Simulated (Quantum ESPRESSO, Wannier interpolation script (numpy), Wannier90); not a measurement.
# 2H MoFI monolayer: anomalous Hall and Nernst conductivities from Wannier functions, part 2 of 3

How large a transverse current does the Berry curvature of 2H MoFI monolayer drive, and how does it follow the filling?

Quantum ESPRESSO and Wannier90; PBE with U = 2 eV on Mo, plane waves, spinors with spin–orbit coupling; Wannier interpolation.

So far. Step 3 (Relaxation): Over 13 geometries the lattice constant goes from 3.502 to 3.732 Å and the thickness between the outer atoms from 3.14 to 3.11 Å; the total force ends at 0.0053 eV/Å. Step 4 (The state with spin–orbit coupling): The run ends ferromagnetic, in the typed pattern.

## (8) Wannier90

Level of this step: PBE+U plane-wave DFT on spinors with spin-orbit coupling, PseudoDojo norm-conserving fully relativistic potentials; Wannier functions (Wannier90).

The subspace is chosen for smoothness across the zone with the frozen states kept; with no localisation steps the functions are the projections of the trial orbitals on that subspace.

w.win

```
num_wann = 28
num_bands = 94
exclude_bands = 1-8
dis_win_max = 19.06
dis_froz_max = 2.93
dis_num_iter = 100
dis_conv_tol = 1e-7
dis_mix_ratio = 0.8
num_iter = 0
conv_tol = 1e-6
conv_window = 4
num_print_cycles = 50
guiding_centres = true
spinors = true
spn_formatted = true
write_u_matrices = true
begin projections
f=-0.000000,-0.000000,0.518949:s;d
f=0.333333,0.666667,0.587163:s;p
f=0.333333,0.666667,0.393888:s;p
end projections
begin unit_cell_cart
ang
 3.73158542 0.00000000 0.00000000
 -1.86579271 3.23164777 0.00000000
 0.00000000 0.00000000 16.11000000
end unit_cell_cart
begin atoms_frac
Mo -0.00000000 -0.00000000 0.51894912
F 0.33333333 0.66666667 0.58716278
I 0.33333333 0.66666667 0.39388810
end atoms_frac
mp_grid = 4 4 1
begin kpoints
 0.0000000000 0.0000000000 0.0000000000
 0.0000000000 0.2500000000 0.0000000000
 0.0000000000 0.5000000000 0.0000000000
 ... (the rest of the uniform mesh)
end kpoints
```

Started as:

```sh
> OMP_NUM_THREADS=1 mpirun -n 4 wannier90.x w > wannier90.out
```

Log:

```text
[excerpt: banners, tables of k-points and intermediate centres left out]
                                    SYSTEM
                                    ------
                              Lattice Vectors (Ang)
                    a_1     3.731585   0.000000   0.000000
                    a_2    -1.865793   3.231648   0.000000
                    a_3     0.000000   0.000000  16.110000
                   Unit Cell Volume:     194.27322  (Ang^3)
                        Reciprocal-Space Vectors (Ang^-1)
                    b_1     1.683784   0.972133  -0.000000
                    b_2     0.000000   1.944267   0.000000
                    b_3     0.000000  -0.000000   0.390018
 *----------------------------------------------------------------------------*
 |   Site       Fractional Coordinate          Cartesian Coordinate (Ang)     |
 +----------------------------------------------------------------------------+
 | mo   1   0.00000   0.00000   0.51895   |    0.00000   0.00000   8.36027    |
 | f    1   0.33333   0.66667   0.58716   |   -0.00000   2.15443   9.45919    |
 | i    1   0.33333   0.66667   0.39389   |   -0.00000   2.15443   6.34554    |
 *----------------------------------------------------------------------------*
                                ------------
[... cut ...]
  WF centre and spread   10  ( -0.000046, -0.124529,  8.278255 )     1.70414487
  WF centre and spread   11  (  0.000019,  0.048103,  8.324934 )     1.19989381
  WF centre and spread   12  ( -0.000011,  0.125099,  8.278257 )     1.70442129
  WF centre and spread   13  ( -0.000033,  2.154451,  9.439390 )     0.55904495
  WF centre and spread   14  ( -0.000022,  2.154445,  9.443869 )     0.51046491
  WF centre and spread   15  (  0.000001,  2.154431,  9.439071 )     0.57996848
  WF centre and spread   16  ( -0.000001,  2.154432,  9.436728 )     0.59838324
  WF centre and spread   17  (  0.000009,  2.162617,  9.428997 )     0.63450135
  WF centre and spread   18  (  0.000002,  2.163958,  9.430876 )     0.63920554
  WF centre and spread   19  ( -0.000001,  2.146122,  9.428999 )     0.63448861
  WF centre and spread   20  ( -0.000001,  2.144758,  9.430883 )     0.63915455
  WF centre and spread   21  ( -0.000019,  2.154443,  6.354391 )     1.25542095
  WF centre and spread   22  ( -0.000017,  2.154442,  6.354279 )     1.28966659
  WF centre and spread   23  (  0.000011,  2.154426,  6.283959 )     2.20827393
  WF centre and spread   24  (  0.000020,  2.154420,  6.366461 )     2.25253571
  WF centre and spread   25  (  0.000025,  2.174440,  6.388447 )     2.06316494
  WF centre and spread   26  (  0.000013,  2.159524,  6.346072 )     1.99490634
  WF centre and spread   27  ( -0.000004,  2.133044,  6.388440 )     2.06317702
  WF centre and spread   28  ( -0.000003,  2.149071,  6.346060 )     1.99489776
  Sum of centres and spreads ( -0.001348, 34.470247,226.543030 )    43.27920209
         Spreads (Ang^2)       Omega I      =    30.667550252
        ================       Omega D      =     0.134568140
                               Omega OD     =    12.477083696
    Final Spread (Ang^2)       Omega Total  =    43.279202088
 Writing checkpoint file w.chk... done
 *---------------------------------------------------------------------------*
 |                               PLOTTING                                    |
 *---------------------------------------------------------------------------*
 *===========================================================================*
 *===========================================================================*
 All done: wannier90 exiting
```

Wannier90's subspace iteration was stopped at its cap, which is common practice; the check of the interpolation is the first test of the model.

Read from the output:

* gauge-invariant spread: 30.67 Å²
* diagonal spread: 0.1346 Å²
* off-diagonal spread: 12.48 Å²
* total spread: 43.28 Å²

## (9) Check of the interpolation

Before any sum the model is held against the path.

w.win

```
(the same file with)
geninterp = true
```

Started as:

```sh
> OMP_NUM_THREADS=1 postw90.x w > geninterp.out
```

Log:

```text
[excerpt: banners, tables of k-points and intermediate centres left out]
                                    SYSTEM
                                    ------
                              Lattice Vectors (Ang)
                    a_1     3.731585   0.000000   0.000000
                    a_2    -1.865793   3.231648   0.000000
                    a_3     0.000000   0.000000  16.110000
                   Unit Cell Volume:     194.27322  (Ang^3)
                        Reciprocal-Space Vectors (Ang^-1)
                    b_1     1.683784   0.972133  -0.000000
                    b_2     0.000000   1.944267   0.000000
                    b_3     0.000000  -0.000000   0.390018
 *----------------------------------------------------------------------------*
 |   Site       Fractional Coordinate          Cartesian Coordinate (Ang)     |
 +----------------------------------------------------------------------------+
 | mo   1   0.00000   0.00000   0.51895   |    0.00000   0.00000   8.36027    |
 | f    1   0.33333   0.66667   0.58716   |   -0.00000   2.15443   9.45919    |
 | i    1   0.33333   0.66667   0.39389   |   -0.00000   2.15443   6.34554    |
 *----------------------------------------------------------------------------*
 *-------------------------------- POSTW90 -----------------------------------*
 |  Number of Wannier Functions               :                28             |
 |  Number of electrons per state             :                 1             |
 |  Scissor shift applied to conduction bands :             0.000             |
 |  Number of valence bands                   :       not defined             |
 |  Fermi energy (eV)                         :             0.000             |
 |  Output verbosity (1=low, 5=high)          :                 1             |
[... cut ...]
 *----------------------------------------------------------------------------*
 *----------------------------------------------------------------------------*
 *------------------------Generic Band Interpolation--------------------------*
 |  Compute Properties at given k-points      :                 T             |
 |  Calculate band gradients                  :                 F             |
 |  Write data into a single file             :                 T             |
 *----------------------------------------------------------------------------*
 *---------------------------------- K-MESH ----------------------------------*
 +----------------------------------------------------------------------------+
 |                    Distance to Nearest-Neighbour Shells                    |
 |                    ------------------------------------                    |
 |          Shell             Distance (Ang^-1)          Multiplicity         |
 |          -----             -----------------          ------------         |
 +----------------------------------------------------------------------------+
 | The b-vectors are chosen automatically                                     |
 | The following shells are used:                       1,  2                 |
 +----------------------------------------------------------------------------+
 |                        Shell   # Nearest-Neighbours                        |
 |                        -----   --------------------                        |
 |                          1               2                                 |
 |                          2               6                                 |
 +----------------------------------------------------------------------------+
 | Completeness relation is fully satisfied [Eq. (B1), PRB 56, 12847 (1997)]  |
 +----------------------------------------------------------------------------+
 |                  b_k Vectors (Ang^-1) and Weights (Ang^2)                  |
 |                  ----------------------------------------                  |
 |            No.         b_k(x)      b_k(y)      b_k(z)        w_b           |
 |            ---        --------------------------------     --------        |
 +----------------------------------------------------------------------------+
 |                           b_k Directions (Ang^-1)                          |
 |                           -----------------------                          |
 |            No.           x           y           z                         |
 |            ---        --------------------------------                     |
 +----------------------------------------------------------------------------+
 Reading restart information from file w.chk :
 written on   at 01:41:44 ... done
 *---------------------------------------------------------------------------*
 |                      Generic Band Interpolation routines                  |
 *---------------------------------------------------------------------------*
 |                                All done.                                  |
 *---------------------------------------------------------------------------*
 *===========================================================================*
 *===========================================================================*
 All done: postw90 exiting
```

Wannier model against the run's bands. Electronic bands along the path, in eV, zero at the Fermi level; # counts the bands kept:

```
  point    #13    #14    #15    #16    #17   #18   #19   #20
      Γ  -1.17  -0.95  -0.67  -0.30   0.48  0.96  1.70  2.44
halfway  -2.02  -1.06  -0.97  -0.59   0.30  1.60  2.21  2.34
      M  -2.45  -1.38  -1.12  -0.17   0.48  1.27  2.62  2.92
halfway  -2.42  -1.53  -1.05  -0.07   0.38  1.56  2.57  2.75
      K  -2.36  -1.70  -0.91  -0.31   0.63  1.85  2.56  2.80
halfway  -2.45  -1.15  -0.96  -0.29  -0.02  1.52  2.38  2.69
      Γ  -1.17  -0.95  -0.67  -0.30   0.48  0.96  1.70  2.44
```

The same for DFT:

```
point    #13    #14    #15    #16   #17   #18   #19   #20
    Γ  -1.17  -0.95  -0.67  -0.30  0.48  0.96  1.70  2.44
    M  -2.45  -1.38  -1.12  -0.17  0.48  1.27  2.62  2.92
    K  -2.43  -1.71  -0.89  -0.32  0.52  1.76  2.52  2.87
    Γ  -1.17  -0.95  -0.67  -0.30  0.48  0.96  1.70  2.44
```

Numbers from this step:

```yaml
miss_along_the_path_near_the_fermi_energy_r_m_s: 0.0465 eV
miss_along_the_path_near_the_fermi_energy_largest: 0.2971 eV
```

(Part 2 of 3 ends here.)

[Logs and program files are shortened in this print: banners, set-up blocks, solver, clock and traceback lines can be left out without a mark of their own.]

[Logs are printed without paths, hosts, clocks, repeated set-up lines and the standing remarks that a program may print on its own settings, such as how far it seeks lower states.]

[Hosts, paths, dates, database ids (printed as entryN), source tags and the programs' standing remarks are cut or masked in the printed files.]

[Where a cell is said to come from a database of computed structures, the database is the Materials Project.]

[Lattice constants of own cells that a recipe calls measured were typed without a cited source.]

[This study's Quantum ESPRESSO runs used version 7.5.]
